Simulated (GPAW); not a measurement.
# Local fields in the sheet polarisability of CaS (honeycomb monolayer)

Wanted: the sheet polarisability of CaS (honeycomb monolayer), with cost.

Program: GPAW 26.7.0. Level of theory: LDA and many-body steps on it, plane waves. Results are calculated unless marked as measured.

**1. The structure**

The cell holds 2 atoms: 1 Ca and 1 S. Cell: a = 4.487 Å, b = 4.487 Å, c = 11.400 Å, α = 90.0°, β = 90.0°, γ = 120.0°. Vacuum lies along c.

As a file:

```xyz
2
Lattice="4.4866 0.0000 0.0000 -2.2433 3.8855 0.0000 0.0000 0.0000 11.4000" Properties=species:S:1:pos:R:3
Ca    0.0000    2.5903    5.6953
S     2.2433    1.2952    5.7048
```

The structure was relaxed with LDA. The runs that relaxed it are not among those shown.

**2. Empty states on the mesh, 12×12×1 mesh, 264 bands**

This step: GPAW 26.7.0; DFT, LDA, plane waves, PAW.

The sums over transitions need many empty states on a uniform mesh; this step solves for them.

Input file run.py:

```python
import json
import numpy as np
from gpaw.mpi import world
from gpaw import GPAW

calc = GPAW('gs.gpw').fixed_density(kpts={'size': (12, 12, 1), 'gamma': True},
    nbands=308,
    convergence={'bands': 264},
    txt='nscf.txt')
calc.write('full.gpw', mode='all')
res = {}
kpts = calc.get_ibz_k_points()
res['kpts'] = kpts
res['eigenvalues'] = [calc.get_eigenvalues(kpt=k) for k in range(len(kpts))]
res['n_electrons'] = calc.get_number_of_electrons()

if world.rank == 0:
    with open('result.json', 'w') as f:
        json.dump(res, f, default=lambda x: x.tolist())
```

Started as:

```sh
$ mpirun -n 4 gpaw python run.py
```

Numbers of over 12 decimals in the logs are rounded to 6 here.

The program printed:

```text
Diagonalizing LCAO Hamiltonian
Converting LCAO to pw mode
convergence criteria:
- Maximum integral of absolute [eigenst]ate change: 4e-08 eV^2 / valence electron
maximum number of iterations: 100

SCF iterations
|iter     |     time |      energy | eigst |  dens |
|iter:   1|  |             | +4.69 |       |
|iter:   2|  |             | +3.48 |       |
|iter:   3|  |             | +2.37 |       |
[...]
|iter:  15|  |             | -6.78 |       |
|iter:  16|  |             | -7.24 |       |
|iter:  17|  |             | -7.49c|       |
SCF steps: 17
  __  _  _
 | _ |_)|_||  |
 |__||  | ||/\| - 26.7.0

Input parameters:
  mode=PW(ecut=450.000000),
  convergence={'bands': 264},
  gpts=array([24, 24, 56]),
  kpts=MonkhorstPack(size=(12, 12, 1), gamma=True),
  maxiter=100,
  nbands=308,
  occupations=Occupations(name='fermi-dirac', width=0.001, fixmagmom=False),
  parallel={},
  xc=XC(name='LDA')
# Writing to full.gpw (mode='all')
  [... matrices ...]

timing:  # [seconds]
  Total: 0.126  # ━━━━━━━━━━━━━━━━━━━━━━━━━━━━━━━━━━━━━━━━━━━━━━━━━━━━━━━━━━━
```

Wall time 4.8 min (4 MPI ranks of Arm Neoverse V1, shared host); peak memory 1.4 GiB; 19 min of CPU time.

This step gave:

- gap: 3.263 eV
- k of the valence top: 0.3333, 0.3333, 0
- k of the conduction bottom: 0, 0, 0
- least direct gap: 3.389 eV
- k points computed: 19
- lowest point of the top converged band, above the valence top: 68.8014 eV

On this mesh the gap is 3.263 eV.

**3. RPA response**

The response function is computed on a frequency grid, with local fields up to the given cutoff.

This step: linear response, RPA, on LDA, plane waves, PAW.

Input file run.py:

```python
import json
import numpy as np
from gpaw.mpi import world
from gpaw.response.df import DielectricFunction

df = DielectricFunction('full.gpw',
    ecut=50,
    nbands=264,
    eta=0.2,
    frequencies={'type': 'nonlinear', 'domega0': 0.05, 'omega2': 10.0},
    intraband=False,
    truncation='2D',
    txt='df.txt')
res = {'optical': {}, 'eels': []}
for d in 'x':
    y0, y = df.get_polarizability(direction=d, xc='RPA', filename=None)
    res['optical'][d] = [y0.real, y0.imag, y.real, y.imag]
res['w'] = df.get_frequencies()
for q_c in [[0.0833333333, 0, 0], [0.25, 0, 0], [0.5, 0, 0], [0.75, 0, 0], [1.25, 0, 0]]:
    res['eels'].append(df.get_eels_spectrum(q_c=q_c, xc='RPA', filename=None))

if world.rank == 0:
    with open('result.json', 'w') as f:
        json.dump(res, f, default=lambda x: x.tolist())
```

Started as:

```sh
$ mpirun -n 4 gpaw python run.py
```

The program printed:

```text
Using integrator: PointIntegrator
NonLinearFrequencyDescriptor(from 0.000 to 111.651 eV, 398 points)
Nonperiodic BCs:  [False False  True]
Using integrator: PointIntegrator
NonLinearFrequencyDescriptor(from 0.000 to 111.651 eV, 398 points)
Nonperiodic BCs:  [False False  True]

Calculating chi0 body with:
    Ground state adapter containing:
    Number of spins: 1
    Number of kpoints: 144
    Number of irreducible kpoints: 19
    Number of completely occupied states: 8
    Number of partially occupied states: 8
    Occupied states memory: 3.9375 M / cpu

    Linear response parametrization:
    q_c: [0.0, 0.0, 0.0]
    Number of frequency points: 398
    Planewave cutoff: 50.0
    Number of bands: 264
    Number of planewaves: 163
    Broadening (eta): 0.2
    comm.size: 4
    kncomm.size: 4
    blockcomm.size: 1

    Memory estimate of potentially large arrays:
        chi0_wGG: 161.353485 M / cpu
Integrating chi0 body.

Symmetries of q_c:
    Direct symmetries (Uq -> q): 6
    Indirect symmetries (TUq -> q): 6
In total 12 allowed symmetries.

  [... matrices ...]
19 groups of equivalent kpoints. 86.805556% reduction.

Integral kind: spectral function

Calculating chi0 optical extensions with:
    Ground state adapter containing:
    Number of spins: 1
    Number of kpoints: 144
    Number of irreducible kpoints: 19
    Number of completely occupied states: 8
    Number of partially occupied states: 8
    Occupied states memory: 3.9375 M / cpu

    Linear response parametrization:
    Number of frequency points: 398
    Planewave cutoff: 50.0
    Number of bands: 264
    Number of planewaves: 163
    Broadening (eta): 0.2
Integrating chi0 head and wings.

Symmetries of q_c:
    Direct symmetries (Uq -> q): 6
    Indirect symmetries (TUq -> q): 6
In total 12 allowed symmetries.

  [... matrices ...]
19 groups of equivalent kpoints. 86.805556% reduction.

Integral kind: spectral function wings

Calculating chi0 body with:
    Ground state adapter containing:
    Number of spins: 1
    Number of kpoints: 144
    Number of irreducible kpoints: 19
    Number of completely occupied states: 8
    Number of partially occupied states: 8
    Occupied states memory: 3.9375 M / cpu

    Linear response parametrization:
    q_c: [0.0833333333, 0.0, 0.0]
    Number of frequency points: 398
    Planewave cutoff: 50.0
    Number of bands: 264
    Number of planewaves: 165
    Broadening (eta): 0.2
    comm.size: 4
    kncomm.size: 4
    blockcomm.size: 1

    Memory estimate of potentially large arrays:
        chi0_wGG: 165.337372 M / cpu
Integrating chi0 body.

Symmetries of q_c:
    Direct symmetries (Uq -> q): 2
    Indirect symmetries (TUq -> q): 0
In total 2 allowed symmetries.

  [... matrices ...]
78 groups of equivalent kpoints. 45.833333% reduction.

Integral kind: spectral function

[... 4 further calls ...]
```

It took 2.5 min on 4 MPI ranks; peak memory 2.9 GiB.

This step gave:

```
static polarisability of the sheet (Å) : 0.7704
the same without local fields          : 1.009
```

The static value is 0.77.

The Im polarisability of the sheet has structure finer than the step of the table below, so its rows give means over 2 eV, whole bins alone (the curve runs from 0 to 39.8 eV). Peaks (eV: height): xx, no local fields 5.4: 2.27, 26.4: 0.497; xx, local fields 6.4: 1.84.

RPA, broadening 0.2 eV. Table of Im polarisability of the sheet by photon energy; means over each step:

```
photon energy (eV)  xx, no local fields (Å)  xx, local fields (Å)
                 2                   0.0392                0.0255
                 4                    0.946                 0.500
                 6                     1.88                  1.50
                 8                    0.770                 0.748
                10                    0.479                 0.421
                12                    0.332                 0.274
                14                    0.181                 0.188
                16                    0.109                 0.168
                18                   0.0517                 0.143
                20                   0.0273                0.0952
                22                   0.0242                0.0727
                24                    0.153                0.0784
                26                    0.378                0.0652
                28                    0.120                0.0822
                30                   0.0788                0.0666
                32                   0.0346                0.0657
                34                   0.0190                0.0784
                36                   0.0132                0.0783
                38                   0.0103                0.0640
```

**4. RPA response, local-field cutoff (12×12×1 mesh, 264 bands, screening to 15 eV, broadening 0.2 eV)**

run.py, as its differences from that of step 3:

```diff
@@ -6,3 +6,3 @@
 df = DielectricFunction('full.gpw',
-    ecut=50,
+    ecut=15,
     nbands=264,
@@ -18,3 +18,3 @@
 res['w'] = df.get_frequencies()
-for q_c in [[0.0833333333, 0, 0], [0.25, 0, 0], [0.5, 0, 0], [0.75, 0, 0], [1.25, 0, 0]]:
+for q_c in [[0.5, 0, 0]]:
     res['eels'].append(df.get_eels_spectrum(q_c=q_c, xc='RPA', filename=None))
```

Started as:

```sh
$ mpirun -n 4 gpaw python run.py
```

The program printed:

```text
Using integrator: PointIntegrator
NonLinearFrequencyDescriptor(from 0.000 to 111.651 eV, 398 points)
Nonperiodic BCs:  [False False  True]
Using integrator: PointIntegrator
NonLinearFrequencyDescriptor(from 0.000 to 111.651 eV, 398 points)
Nonperiodic BCs:  [False False  True]

Calculating chi0 body with:
    Ground state adapter containing:
    Number of spins: 1
    Number of kpoints: 144
    Number of irreducible kpoints: 19
    Number of completely occupied states: 8
    Number of partially occupied states: 8
    Occupied states memory: 3.9375 M / cpu

    Linear response parametrization:
    q_c: [0.0, 0.0, 0.0]
    Number of frequency points: 398
    Planewave cutoff: 15.0
    Number of bands: 264
    Number of planewaves: 37
    Broadening (eta): 0.2
    comm.size: 4
    kncomm.size: 4
    blockcomm.size: 1

    Memory estimate of potentially large arrays:
        chi0_wGG: 8.313934 M / cpu
Integrating chi0 body.

Symmetries of q_c:
    Direct symmetries (Uq -> q): 6
    Indirect symmetries (TUq -> q): 6
In total 12 allowed symmetries.

  [... matrices ...]
19 groups of equivalent kpoints. 86.805556% reduction.

Integral kind: spectral function

Calculating chi0 optical extensions with:
    Ground state adapter containing:
    Number of spins: 1
    Number of kpoints: 144
    Number of irreducible kpoints: 19
    Number of completely occupied states: 8
    Number of partially occupied states: 8
    Occupied states memory: 3.9375 M / cpu

    Linear response parametrization:
    Number of frequency points: 398
    Planewave cutoff: 15.0
    Number of bands: 264
    Number of planewaves: 37
    Broadening (eta): 0.2
Integrating chi0 head and wings.

Symmetries of q_c:
    Direct symmetries (Uq -> q): 6
    Indirect symmetries (TUq -> q): 6
In total 12 allowed symmetries.

  [... matrices ...]
19 groups of equivalent kpoints. 86.805556% reduction.

Integral kind: spectral function wings

Calculating chi0 body with:
    Ground state adapter containing:
    Number of spins: 1
    Number of kpoints: 144
    Number of irreducible kpoints: 19
    Number of completely occupied states: 8
    Number of partially occupied states: 8
    Occupied states memory: 3.9375 M / cpu

    Linear response parametrization:
    q_c: [0.5, 0.0, 0.0]
    Number of frequency points: 398
    Planewave cutoff: 15.0
    Number of bands: 264
    Number of planewaves: 24
    Broadening (eta): 0.2
    comm.size: 4
    kncomm.size: 4
    blockcomm.size: 1

    Memory estimate of potentially large arrays:
        chi0_wGG: 3.498046875 M / cpu
Integrating chi0 body.

Symmetries of q_c:
    Direct symmetries (Uq -> q): 2
    Indirect symmetries (TUq -> q): 2
In total 4 allowed symmetries.

  [... matrices ...]
43 groups of equivalent kpoints. 70.138889% reduction.

Integral kind: spectral function
```

The job ended after 30 s (4 MPI ranks; peak memory 1.6 GiB; 2 min of CPU time).

Numbers from this step:

* static polarisability of the sheet (Å): 0.8003
* the same without local fields: 1.009

The static value is 0.80.

RPA, broadening 0.2 eV. Table of Im polarisability of the sheet by photon energy; read off at these points:

```
photon energy (eV)  xx, no local fields (Å)  xx, local fields (Å)
               0.0                        0                     0
               1.0                   0.0129               0.00891
               2.0                   0.0335                0.0228
               3.0                   0.0917                0.0615
               4.0                    0.673                 0.484
               5.0                     2.18                  1.07
               5.4                     2.27                  1.36
               6.0                     1.79                  1.74
               6.4                     1.81                  1.93
               7.0                     1.16                  1.20
               8.0                    0.701                 0.685
               9.0                    0.593                 0.514
              10.0                    0.377                 0.359
              11.0                    0.450                 0.344
              12.0                    0.274                 0.278
              13.0                    0.230                 0.231
              14.0                    0.188                 0.215
              15.0                    0.138                 0.196
              16.0                    0.107                 0.176
              17.0                   0.0737                 0.195
              18.0                   0.0516                 0.149
              19.0                   0.0395                 0.158
              20.0                   0.0271                 0.132
              21.0                   0.0235                 0.103
              22.0                   0.0234                 0.100
              23.0                   0.0287                 0.102
              24.0                    0.147                0.0881
              25.0                    0.284                0.0845
              26.0                    0.402                0.0753
              26.4                    0.497                0.0750
              27.0                    0.266                0.0814
              28.0                   0.0842                 0.111
              29.0                   0.0859                0.0929
              30.0                   0.0845                0.0782
              31.0                   0.0500                0.0952
              32.0                   0.0348                 0.112
              33.0                   0.0223                 0.105
              34.0                   0.0178                0.0627
              35.0                   0.0197                0.0592
              36.0                   0.0108                0.0488
              37.0                   0.0112                0.0311
              38.0                   0.0101                0.0254
              39.0                  0.00934                0.0214
```

**5. RPA response, fewer bands (12×12×1 mesh, 10 bands, screening to 50 eV, broadening 0.2 eV)**

run.py, as its differences from that of step 4:

```diff
@@ -6,4 +6,4 @@
 df = DielectricFunction('full.gpw',
-    ecut=15,
-    nbands=264,
+    ecut=50,
+    nbands=10,
     eta=0.2,
@@ -18,3 +18,3 @@
 res['w'] = df.get_frequencies()
-for q_c in [[0.5, 0, 0]]:
+for q_c in []:
     res['eels'].append(df.get_eels_spectrum(q_c=q_c, xc='RPA', filename=None))
```

Started as:

```sh
$ mpirun -n 4 gpaw python run.py
```

The program printed:

```text
Using integrator: PointIntegrator
NonLinearFrequencyDescriptor(from 0.000 to 44.089 eV, 313 points)
Nonperiodic BCs:  [False False  True]
Using integrator: PointIntegrator
NonLinearFrequencyDescriptor(from 0.000 to 44.089 eV, 313 points)
Nonperiodic BCs:  [False False  True]

Calculating chi0 body with:
    Ground state adapter containing:
    Number of spins: 1
    Number of kpoints: 144
    Number of irreducible kpoints: 19
    Number of completely occupied states: 8
    Number of partially occupied states: 8
    Occupied states memory: 3.9375 M / cpu

    Linear response parametrization:
    q_c: [0.0, 0.0, 0.0]
    Number of frequency points: 313
    Planewave cutoff: 50.0
    Number of bands: 10
    Number of planewaves: 163
    Broadening (eta): 0.2
    comm.size: 4
    kncomm.size: 4
    blockcomm.size: 1

    Memory estimate of potentially large arrays:
        chi0_wGG: 126.893570 M / cpu
Integrating chi0 body.

Symmetries of q_c:
    Direct symmetries (Uq -> q): 6
    Indirect symmetries (TUq -> q): 6
In total 12 allowed symmetries.

  [... matrices ...]
19 groups of equivalent kpoints. 86.805556% reduction.

Integral kind: spectral function

Calculating chi0 optical extensions with:
    Ground state adapter containing:
    Number of spins: 1
    Number of kpoints: 144
    Number of irreducible kpoints: 19
    Number of completely occupied states: 8
    Number of partially occupied states: 8
    Occupied states memory: 3.9375 M / cpu

    Linear response parametrization:
    Number of frequency points: 313
    Planewave cutoff: 50.0
    Number of bands: 10
    Number of planewaves: 163
    Broadening (eta): 0.2
Integrating chi0 head and wings.

Symmetries of q_c:
    Direct symmetries (Uq -> q): 6
    Indirect symmetries (TUq -> q): 6
In total 12 allowed symmetries.

  [... matrices ...]
19 groups of equivalent kpoints. 86.805556% reduction.

Integral kind: spectral function wings
```

Run time: 5.6 s. Hardware: 4 MPI ranks; peak memory 1.9 GiB.

This step gave:

- static polarisability of the sheet (Å): 0.3521
- the same without local fields: 0.3913

(Part 1 of 2 ends here.)

[Paths, hosts, dates, memory and timing lines, banners, echoed tables and standing remarks are left out of the program output.]

[Logs are printed without paths, hosts, clocks, repeated set-up lines and the standing remarks that a program may print on its own settings, such as how far it seeks lower states.]

[Runs of the session that timed out or met a known fault of the program may be left out.]

[Hosts, paths, dates, database ids (printed as entryN), source tags and the programs' standing remarks are cut or masked in the printed files.]
